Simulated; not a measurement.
# Sc on Ru(0001): change of the work function

How does one ordered layer of Sc (fcc site) change the work function of Ru(0001), and what dipole does each adsorbate carry?

Method: plane-wave DFT, RPBE, built-in PAW.

## 1. The starting structure

The cell holds 4 atoms: 4 Ru. Its edges and angles: a = 2.700 Å, b = 2.700 Å, c = 24.415 Å, α = 90.0°, β = 90.0°, γ = 60.0°. Vacuum lies along c.

## 2. The clean slab

The bare slab comes first, as the zero from which every change is counted. The two lowest layers are held at bulk places and the upper ones relax. The dipole correction removes the false field that a one-sided slab makes across the periodic vacuum, so each face gets a flat vacuum level of its own.

input.yaml reads:

```yaml
crystal:
  lattice:
    - [2.7, 0.0, 0.0]
    - [1.35, 2.3382685902, 0.0]
    - [0.0, 0.0, 24.4152]
  atoms:
    - { symbol: Ru, position: [0.6666666667, 0.6666666667, 0.3686228251] }
    - { symbol: Ru, position: [0.0, 0.0, 0.4562076084] }
    - { symbol: Ru, position: [0.6666666667, 0.6666666667, 0.5437923916] }
    - { symbol: Ru, position: [0.0, 0.0, 0.6313771749] }
kpoints:
  mp_grid: { grid: [13, 13, 1] }
hamiltonian:
  xc: rpbe
scf:
  occupations: { method: fermi_dirac, width: 0.1 }
  convergence: { dr2_threshold: 1.0e-08 }
efield:
  axis: 3
  dipole_correction: true
  ramp_position: 0.97
  ramp_width: 0.06
relax:
  f_tol: 0.02
  max_steps: 60
  constraints: [{ sites: [0, 1] }]
output:
  write_potential: true
  write_density: true
  volumetric_format: npy
```

Run with:

```sh
dft run input.yaml --threads 4 --pin off --max-ram 6144MiB --backend cpu --events-out ev --progress --plain --runs-dir out
```

Numbers of over 12 decimals in the logs are rounded to 6 here.

Log:

```text
Engine: dft, aarch64-unknown-linux-gnu
Pseudopotentials: kind: paw
Pseudopotential: Ru, paw, valence charge 16, recommended cutoff 420 eV (normal), Ru.paw
Functional definition: RPBE
  parameter kappa = 0.804
  parameter beta = 0.066725
  exchange = rpbe_x(kappa = kappa, mu = beta*pi^2/3)
  correlation = pbe_c(beta = beta)
Crystal: 4 atoms, lattice volume = 154.141 Å³
Basis set: ecut = 420 eV, 3063 PW (Γ), exchange–correlation on 40×40×360 points (8 copies of the dense FFT grid, shifted against one another)
Bands: 39, of which v1, the nominal top of the filled ones, is band 32 counted from 1 (31 counted from 0)
Symmetry: 6 space group operations
k-points: 21 of 169 (time reversal used)
Non-local potential: Ru, projectors of the file, l = 0: 3, l = 1: 2, l = 2: 2, l = 3: 1
PAW form: soft (Blöchl's): semilocal exchange-correlation on the pseudo side does not see the compensation charge
PAW frozen core: Ru, regenerated for the run's functional, and the local potential with it (the file was generated under x = pbe(κ = 0.804, μ = 0.219515), c = pbe(β = 0.066725))
PAW one-centre angular grid: Ru, 590 points (default); XC on 64 Gauss nodes
Initial density: superposition of atomic densities (neutral atoms: chi_scale 0, normalization atom), corrected by the library's trained network
Initial wavefunctions: pseudopotential atomic-orbital guess
Functional: x = rpbe, c = pbe(β = 0.066725)
SCF iter   1: F=—  HF=-23542.055899 eV  |F-HF|=—  |Δ(HF+E_count)|=         —  Δρ=7.69e-3  dr2=2.80e-1  ethr=1.77e-3  p=0.000 e·Å  D=2.55e-14 V/Å  ΔV_dip=-0.00 eV  dr2_dipole=1.83e-7  V_vac-E_F(+/−)=4.68/4.68 eV  ⟨swp⟩=7.6  Hψ=3628  notcnv=0
efield: sawtooth ramp at fractional position 0.9700 (set: `efield.ramp_position`, or a place that a band, a saddle search or an elastic batch's reference lends), width 0.0600; the density the first Hamiltonian is built on has a dipole p = 0.000 e·Å; the dipole correction subtracts the counter field D = 2.55e-14 V/Å, which shifts the + side's vacuum level by -0.00 eV against the − side's; the planar-averaged density in the ramp window peaks in size at 5.1e-6 e/Å³
preconditioner: auto → LDOS  [metal: Δε(μ)=0.025 eV  Ē_g=4.706 eV  σ=0.100 eV  W_gap=0.06  n_scr=18 (ndim 8)  ℏωp=16.9 eV  f_vac=0.584  D(μ)=4.89/eV (n_scr^D=18)  β→1.0]
SCF iter   2: F=—  HF=-23542.055300 eV  |F-HF|=—  |Δ(HF+E_count)|=   5.99e-4  Δρ=2.69e-3  dr2=1.78e-2  ethr=4.38e-4  p=-0.000 e·Å  D=-8.12e-6 V/Å  ΔV_dip=0.00 eV  dr2_dipole=1.27e-7  V_vac-E_F(+/−)=4.83/4.83 eV  ⟨swp⟩=2.0  Hψ=1062  notcnv=0
SCF iter   3: F=—  HF=-23542.053787 eV  |F-HF|=—  |Δ(HF+E_count)|=   1.51e-3  Δρ=5.79e-4  dr2=8.60e-4  ethr=2.77e-5  p=-0.000 e·Å  D=-4.40e-6 V/Å  ΔV_dip=0.00 eV  dr2_dipole=2.86e-13  V_vac-E_F(+/−)=4.89/4.89 eV  ⟨swp⟩=2.4  Hψ=1308  notcnv=0
SCF iter   4: F=—  HF=-23542.053745 eV  |F-HF|=—  |Δ(HF+E_count)|=   4.25e-5  Δρ=1.50e-4  dr2=9.91e-5  ethr=1.34e-6  p=-0.000 e·Å  D=-2.25e-6 V/Å  ΔV_dip=0.00 eV  dr2_dipole=1.55e-8  V_vac-E_F(+/−)=4.89/4.89 eV  ⟨swp⟩=2.3  Hψ=1289  notcnv=0
SCF iter   5: F=—  HF=-23542.053731 eV  |F-HF|=—  |Δ(HF+E_count)|=   1.37e-5  Δρ=5.03e-5  dr2=7.01e-6  ethr=1.55e-7  p=-0.000 e·Å  D=-1.58e-6 V/Å  ΔV_dip=0.00 eV  dr2_dipole=3.26e-10  V_vac-E_F(+/−)=4.90/4.90 eV  ⟨swp⟩=3.0  Hψ=1454  notcnv=0
SCF iter   6: F=—  HF=-23542.053735 eV  |F-HF|=—  |Δ(HF+E_count)|=   3.94e-6  Δρ=1.70e-5  dr2=1.11e-6  ethr=1.10e-8  p=-0.000 e·Å  D=-1.70e-6 V/Å  ΔV_dip=0.00 eV  dr2_dipole=6.43e-10  V_vac-E_F(+/−)=4.90/4.90 eV  ⟨swp⟩=2.6  Hψ=1381  notcnv=0
SCF iter   7: F=—  HF=-23542.053735 eV  |F-HF|=—  |Δ(HF+E_count)|=   5.96e-8  Δρ=7.04e-6  dr2=1.57e-7  ethr=1.73e-9  p=-0.000 e·Å  D=-6.22e-7 V/Å  ΔV_dip=0.00 eV  dr2_dipole=1.98e-11  V_vac-E_F(+/−)=4.91/4.91 eV  ⟨swp⟩=2.3  Hψ=1346  notcnv=0
SCF iter   8: F=—  HF=-23542.053735 eV  |F-HF|=—  |Δ(HF+E_count)|=   1.49e-7  Δρ=2.73e-6  dr2=1.21e-8  ethr=2.46e-10  p=-0.000 e·Å  D=-3.99e-7 V/Å  ΔV_dip=0.00 eV  dr2_dipole=1.40e-11  V_vac-E_F(+/−)=4.91/4.91 eV  ⟨swp⟩=2.2  Hψ=1221  notcnv=0
SCF iter   9: F=-23542.053735 eV  HF=-23542.053735 eV  |F-HF|=2.65e-9  |Δ(HF+E_count)|=   4.12e-8  Δρ=5.59e-7  dr2=3.57e-10  ethr=1.56e-11  p=-0.000 e·Å  D=-1.05e-7 V/Å  ΔV_dip=0.00 eV  dr2_dipole=2.15e-12  V_vac-E_F(+/−)=4.91/4.91 eV  ⟨swp⟩=10.4  Hψ=6071  notcnv=0
SCF 1 converged in 9 iterations: F = -23542.053735 eV  dr2 = 3.57e-10
  greatest PAW one-centre occupation: 0.997 electrons in one spin orbital (limit 2), on the Ru atom at site 3 (counted from 0), in its partial waves of l = 0
relax step   1: F+E_penalty+E_count = -23542.05373503 eV  Δ(F+E_penalty+E_count) = +0.000e0 eV  max|allowed force component| = 5.715e-1 eV/Å  Δτ_max = 0.0000 Å  (9 SCF iters, accepted)
Initial density: handed on by an earlier stage of this run
Initial wavefunctions: those handed on with the density
iter 1 solved again at ethr=1.10e-5 eV; its pass at ethr=3.10e-3 eV (dr2=7.01e-3 eV) is discarded
SCF iter   1: F=—  HF=-23542.065765 eV  |F-HF|=—  |Δ(HF+E_count)|=         —  Δρ=2.03e-3  dr2=6.84e-3  ethr=1.10e-5  p=-0.000 e·Å  D=-1.20e-7 V/Å  ΔV_dip=0.00 eV  dr2_dipole=2.74e-4  V_vac-E_F(+/−)=4.90/4.90 eV  ⟨swp⟩=2.2  Hψ=2604  notcnv=0
efield: sawtooth ramp at fractional position 0.9700 (set: `efield.ramp_position`, or a place that a band, a saddle search or an elastic batch's reference lends), width 0.0600; the density the first Hamiltonian is built on has a dipole p = -0.000 e·Å; the dipole correction subtracts the counter field D = -1.20e-7 V/Å, which shifts the + side's vacuum level by +0.00 eV against the − side's; the planar-averaged density in the ramp window peaks in size at 1.5e-6 e/Å³
preconditioner: auto → LDOS  [metal: Δε(μ)=0.028 eV  Ē_g=4.726 eV  σ=0.100 eV  W_gap=0.07  n_scr=18 (ndim 8)  ℏωp=16.9 eV  f_vac=0.583  D(μ)=5.04/eV (n_scr^D=18)  β→1.0]
SCF iter   2: F=—  HF=-23542.065670 eV  |F-HF|=—  |Δ(HF+E_count)|=   9.50e-5  Δρ=1.14e-3  dr2=4.36e-3  ethr=1.07e-5  p=0.001 e·Å  D=1.34e-3 V/Å  ΔV_dip=-0.03 eV  dr2_dipole=1.46e-4  V_vac-E_F(+/−)=4.85/4.88 eV  ⟨swp⟩=2.5  Hψ=1664  notcnv=0
SCF iter   3: F=—  HF=-23542.064934 eV  |F-HF|=—  |Δ(HF+E_count)|=   7.37e-4  Δρ=4.21e-4  dr2=6.76e-4  ethr=6.82e-6  p=0.001 e·Å  D=8.61e-4 V/Å  ΔV_dip=-0.02 eV  dr2_dipole=1.12e-6  V_vac-E_F(+/−)=4.87/4.89 eV  ⟨swp⟩=2.0  Hψ=1187  notcnv=0
SCF iter   4: F=—  HF=-23542.064790 eV  |F-HF|=—  |Δ(HF+E_count)|=   1.43e-4  Δρ=9.80e-5  dr2=2.02e-5  ethr=1.06e-6  p=0.001 e·Å  D=9.36e-4 V/Å  ΔV_dip=-0.02 eV  dr2_dipole=8.08e-7  V_vac-E_F(+/−)=4.86/4.89 eV  ⟨swp⟩=3.3  Hψ=1595  notcnv=0
SCF iter   5: F=—  HF=-23542.064781 eV  |F-HF|=—  |Δ(HF+E_count)|=   9.34e-6  Δρ=2.74e-5  dr2=2.88e-6  ethr=3.15e-8  p=0.001 e·Å  D=1.04e-3 V/Å  ΔV_dip=-0.03 eV  dr2_dipole=7.85e-10  V_vac-E_F(+/−)=4.86/4.88 eV  ⟨swp⟩=2.5  Hψ=1405  notcnv=0
SCF iter   6: F=—  HF=-23542.064786 eV  |F-HF|=—  |Δ(HF+E_count)|=   4.42e-6  Δρ=1.08e-5  dr2=6.28e-7  ethr=4.49e-9  p=0.001 e·Å  D=1.09e-3 V/Å  ΔV_dip=-0.03 eV  dr2_dipole=1.15e-8  V_vac-E_F(+/−)=4.86/4.88 eV  ⟨swp⟩=2.1  Hψ=1240  notcnv=0
SCF iter   7: F=—  HF=-23542.064786 eV  |F-HF|=—  |Δ(HF+E_count)|=   6.84e-8  Δρ=3.82e-6  dr2=3.25e-8  ethr=9.81e-10  p=0.001 e·Å  D=1.12e-3 V/Å  ΔV_dip=-0.03 eV  dr2_dipole=4.55e-9  V_vac-E_F(+/−)=4.86/4.88 eV  ⟨swp⟩=2.1  Hψ=1228  notcnv=0
SCF iter   8: F=-23542.064786 eV  HF=-23542.064786 eV  |F-HF|=1.33e-8  |Δ(HF+E_count)|=   1.97e-8  Δρ=1.43e-6  dr2=5.46e-9  ethr=1.56e-11  p=0.001 e·Å  D=1.14e-3 V/Å  ΔV_dip=-0.03 eV  dr2_dipole=4.09e-10  V_vac-E_F(+/−)=4.86/4.88 eV  ⟨swp⟩=10.9  Hψ=6367  notcnv=0
SCF 2 converged in 8 iterations: F = -23542.064786 eV  dr2 = 5.46e-9
relax step   2: F+E_penalty+E_count = -23542.06478560 eV  Δ(F+E_penalty+E_count) = -1.105e-2 eV  max|allowed force component| = 1.143e-1 eV/Å  Δτ_max = 0.0419 Å  (8 SCF iters, accepted)
SCF iter   1: F=—  HF=-23542.065368 eV  |F-HF|=—  |Δ(HF+E_count)|=         —  Δρ=4.93e-4  dr2=2.08e-3  ethr=3.92e-6  p=0.001 e·Å  D=1.14e-3 V/Å  ΔV_dip=-0.03 eV  dr2_dipole=6.80e-4  V_vac-E_F(+/−)=4.86/4.88 eV  ⟨swp⟩=2.5  Hψ=1617  notcnv=0
efield: sawtooth ramp at fractional position 0.9700 (set: `efield.ramp_position`, or a place that a band, a saddle search or an elastic batch's reference lends), width 0.0600; the density the first Hamiltonian is built on has a dipole p = 0.001 e·Å; the dipole correction subtracts the counter field D = 1.14e-3 V/Å, which shifts the + side's vacuum level by -0.03 eV against the − side's; the planar-averaged density in the ramp window peaks in size at 1.5e-6 e/Å³
preconditioner: auto → LDOS  [metal: Δε(μ)=0.038 eV  Ē_g=4.717 eV  σ=0.100 eV  W_gap=0.09  n_scr=18 (ndim 8)  ℏωp=16.9 eV  f_vac=0.583  D(μ)=5.05/eV (n_scr^D=18)  β→1.0]
SCF iter   2: F=—  HF=-23542.065348 eV  |F-HF|=—  |Δ(HF+E_count)|=   2.06e-5  Δρ=2.05e-4  dr2=1.97e-4  ethr=3.25e-6  p=0.001 e·Å  D=9.02e-4 V/Å  ΔV_dip=-0.02 eV  dr2_dipole=9.09e-6  V_vac-E_F(+/−)=4.86/4.89 eV  ⟨swp⟩=2.0  Hψ=1211  notcnv=0
SCF iter   3: F=—  HF=-23542.065328 eV  |F-HF|=—  |Δ(HF+E_count)|=   1.99e-5  Δρ=1.36e-4  dr2=6.88e-5  ethr=3.08e-7  p=0.001 e·Å  D=9.27e-4 V/Å  ΔV_dip=-0.02 eV  dr2_dipole=2.22e-8  V_vac-E_F(+/−)=4.86/4.89 eV  ⟨swp⟩=3.0  Hψ=1672  notcnv=0
SCF iter   4: F=—  HF=-23542.065308 eV  |F-HF|=—  |Δ(HF+E_count)|=   1.97e-5  Δρ=1.86e-5  dr2=6.17e-7  ethr=1.08e-7  p=0.001 e·Å  D=9.12e-4 V/Å  ΔV_dip=-0.02 eV  dr2_dipole=1.60e-8  V_vac-E_F(+/−)=4.86/4.89 eV  ⟨swp⟩=2.4  Hψ=1265  notcnv=0
SCF iter   5: F=—  HF=-23542.065308 eV  |F-HF|=—  |Δ(HF+E_count)|=   3.71e-7  Δρ=8.03e-6  dr2=1.92e-7  ethr=9.64e-10  p=0.001 e·Å  D=9.11e-4 V/Å  ΔV_dip=-0.02 eV  dr2_dipole=4.51e-9  V_vac-E_F(+/−)=4.86/4.89 eV  ⟨swp⟩=3.1  Hψ=1786  notcnv=0
SCF iter   6: F=—  HF=-23542.065308 eV  |F-HF|=—  |Δ(HF+E_count)|=   1.70e-7  Δρ=3.96e-6  dr2=4.74e-8  ethr=3.00e-10  p=0.001 e·Å  D=9.08e-4 V/Å  ΔV_dip=-0.02 eV  dr2_dipole=1.96e-10  V_vac-E_F(+/−)=4.86/4.89 eV  ⟨swp⟩=2.3  Hψ=1340  notcnv=0
SCF iter   7: F=-23542.065308 eV  HF=-23542.065308 eV  |F-HF|=1.28e-8  |Δ(HF+E_count)|=   1.70e-8  Δρ=1.12e-6  dr2=3.03e-9  ethr=1.56e-11  p=0.001 e·Å  D=9.04e-4 V/Å  ΔV_dip=-0.02 eV  dr2_dipole=4.16e-10  V_vac-E_F(+/−)=4.86/4.89 eV  ⟨swp⟩=8.7  Hψ=6486  notcnv=0
SCF 3 converged in 7 iterations: F = -23542.065308 eV  dr2 = 3.03e-9
relax step   3: F+E_penalty+E_count = -23542.06530803 eV  Δ(F+E_penalty+E_count) = -5.224e-4 eV  max|allowed force component| = 8.338e-3 eV/Å  Δτ_max = 0.0076 Å  (7 SCF iters, accepted)
NSCF: frozen V_eff on 21 k-points
the band table was solved once a step of the walk had ended and its energy, with any forces and stress, was formed, with the checks that follow a solve (3511 applications of the Hamiltonian). They found nothing against the state; the energy, forces and stress were not computed again (output.eigenvalues in the input reference)
WARN: The input density's exchange-correlation potential varies sharply where the density is thin. Do not read a vacuum level from v_tot or v_xc, or from such a field of the output density. On a cell that repeats whose density bears no net charge and no dipole along the vacuum's axis use v_es (v_loc + v_h of the components); under efield.dipole_correction with no amplitude use v_es + v_field, which holds any external [...]
SCF converged after 7 iterations
Free energy (F): -23542.065308 eV
Harris-Foulkes:  -23542.065308 eV  (|F-HF|=1.28e-8)
Internal energy: -23541.901512 eV  (E = F + TS)
E sigma→0 (E₀):  -23541.983410 eV
Entropy (-TS):   -0.163796 eV (-40.949 meV/atom)
Fermi energy:    5.219849 eV
Dipole field:    D = 0.000935 V/Å  (p = 0.000796 e·Å, saw-weighted, corrected)
Work function:   Φ+ = 4.8638 eV   Φ− = 4.8866 eV
Levels:          The Fermi level and band energies are counted from a zero that moves with the ramp; work functions are not
--- Per-component energies (eV) ---
  E_band       = -1372.229303
  E_kinetic    = 2053.604115
  E_local      = -107931.026171  (includes V_loc(G=0)·N_el)
  E_nonlocal   = 1370.687244
  E_hartree    = 52486.094319
  E_xc         = -760.037911
  E_vxc        = -952.586073  (∫ρ·V_xc dr)
  E_paw        = -13872.234148  (= ΣΔE_a)
  E_vpaw       = -885.103768  (= ΣTr[D̂ρ^β])
  E_aug_tail   = -0.000722  (compensation charges beyond the density's cutoff)
  E_efield     = 0.000000  (sawtooth field / dipole correction)
  E_vefield    = -0.000521  (∫n·V_field dr)
  E_ewald      = 43111.412549
  E_core_change = -0.400788  (= ΣΔE_core)
  E_smearing   = -0.163796  (= −TS)
  E_closure    = -0.000000  (closes the sum)
  Σ components = -23542.065308   (vs F -23542.065308, Δ=0.00e0)
--- Forces (eV/Å), atoms counted from 1 ---
  atom   1  Ru     0.00000000     0.00000000     0.37420844
  atom   2  Ru    -0.00000000     0.00000000    -0.36304769
  atom   3  Ru    -0.00000000    -0.00000000    -0.00283791
  atom   4  Ru    -0.00000000    -0.00000000    -0.00833818
  max |Σ_I F_I| component: 1.53e-5 eV/Å
--- Band table (eV; the first three rows and the last of 21) ---
  k-point 0: bands = [... 28 lower, 3.2475, 3.2475, 3.4472, 4.4329, 4.4329, 5.3200, 5.3708, 5.3708, ... 3 higher]
  k-point 1: bands = [... 28 lower, 3.2679, 3.3908, 3.5073, 4.2809, 4.3770, 4.8863, 5.1512, 5.3199, ... 3 higher]
  k-point 2: bands = [... 28 lower, 3.3709, 3.5790, 3.8104, 3.8350, 4.2743, 4.4146, 4.9441, 5.2292, ... 3 higher]
  k-point 20: bands = [... 28 lower, 3.3084, 3.9643, 4.6048, 5.7680, 5.7899, 5.9544, 6.3692, 6.5394, ... 3 higher]
--- Relaxed structure (3 steps of the walk, 3 accepted, 0 SCFs on fresh bases) ---
  F+E_penalty+E_count = -23542.06530803 eV   max|allowed force component| = 8.338e-3 eV/Å
  atoms:
    - { symbol: Ru, position: [0.666667, 0.666667, 0.3686228251] }
    - { symbol: Ru, position: [0.0, 0.0, 0.456208] }
    - { symbol: Ru, position: [0.666667, 0.666667, 0.545369] }
    - { symbol: Ru, position: [-1.4936934582974936e-19, 0, 0.631228] }
```

It took 17 s on 4 threads of Arm Neoverse N1, shared host; peak memory 0.51 GiB.

Step by step:

| step | energy less that of the first step (eV) | largest force component (eV/Å) |
| --- | --- | --- |
| 1 | 0.0000 | 0.5715 |
| 2 | -0.0111 | 0.1143 |
| 3 | -0.0116 | 0.0083 |

The run keeps the 6 symmetry operations that it works with, so distortions that break them were not tested.

The atoms that moved most (Å):

| atom | dx | dy | dz | length |
| --- | --- | --- | --- | --- |
| Ru3 | 0.000 | 0.000 | 0.038 | 0.038 |

Final coordinates:

```cif
data_structure
_symmetry_space_group_name_H-M 'P 1'
_symmetry_Int_Tables_number 1
_cell_length_a 2.7000
_cell_length_b 2.7000
_cell_length_c 24.4152
_cell_angle_alpha 90.000
_cell_angle_beta 90.000
_cell_angle_gamma 60.000
_cell_volume 154.14
loop_
_atom_site_label
_atom_site_type_symbol
_atom_site_fract_x
_atom_site_fract_y
_atom_site_fract_z
_atom_site_occupancy
Ru1 Ru 0.66667 0.66667 0.36862 1
Ru2 Ru 0.00000 0.00000 0.45621 1
Ru3 Ru 0.66667 0.66667 0.54537 1
Ru4 Ru 0.00000 0.00000 0.63123 1
```

Numbers from this step:

```
energy at zero smearing        : -23541.9834 eV
work function, upper face      : 4.864 eV
work function, lower face      : 4.887 eV
dipole along the normal        : 7.96e-4 e·Å
step between the vacuum levels : -0.02283 eV
```

Running mean over 2.138 Å of the planar mean; the ramp of the sawtooth is left out. The electron's electrostatic potential energy less the Fermi level by z:

| z (Å) | electron's electrostatic potential energy less the Fermi level (eV) |
| --- | --- |
| 3.0 | 4.89 |
| 3.5 | 4.89 |
| 4.0 | 4.89 |
| 4.5 | 4.88 |
| 5.0 | 4.88 |
| 5.5 | 4.86 |
| 6.0 | 4.79 |
| 6.5 | 4.57 |
| 7.0 | 3.75 |
| 7.5 | 0.581 |
| 8.0 | -6.40 |
| 8.5 | -12.4 |
| 9.0 | -14.3 |
| 9.5 | -14.6 |
| 10.0 | -14.7 |
| 10.5 | -14.8 |
| 11.0 | -14.8 |
| 11.5 | -14.7 |
| 12.0 | -14.4 |
| 12.5 | -14.4 |
| 13.0 | -14.8 |
| 13.5 | -15.0 |
| 14.0 | -15.3 |
| 14.5 | -15.3 |
| 15.0 | -14.9 |
| 15.5 | -14.3 |
| 16.0 | -11.8 |
| 16.5 | -5.07 |
| 17.0 | 1.42 |
| 17.5 | 3.97 |
| 18.0 | 4.60 |
| 18.5 | 4.79 |
| 19.0 | 4.84 |
| 19.5 | 4.86 |
| 20.0 | 4.86 |
| 20.5 | 4.86 |
| 21.0 | 4.86 |

The relaxation took 3 steps and lowered the energy by 0.012 eV; the largest force on the free atoms ends at 0.0083 eV/Å.

The work function of the upper face is 4.86 eV.

(Continued in part 2 of 4.)

[Logs are printed without paths, hosts, clocks, repeated set-up lines and the standing remarks that a program may print on its own settings, such as how far it seeks lower states.]

[Hosts, paths, dates, database ids (printed as entryN), source tags and the programs' standing remarks are cut or masked in the printed files.]

[Maps of the electrostatic potential energy from the program leave out the sawtooth potential of an applied field or a dipole correction, so their vacuum need not be flat; planar profiles and work functions include it.]
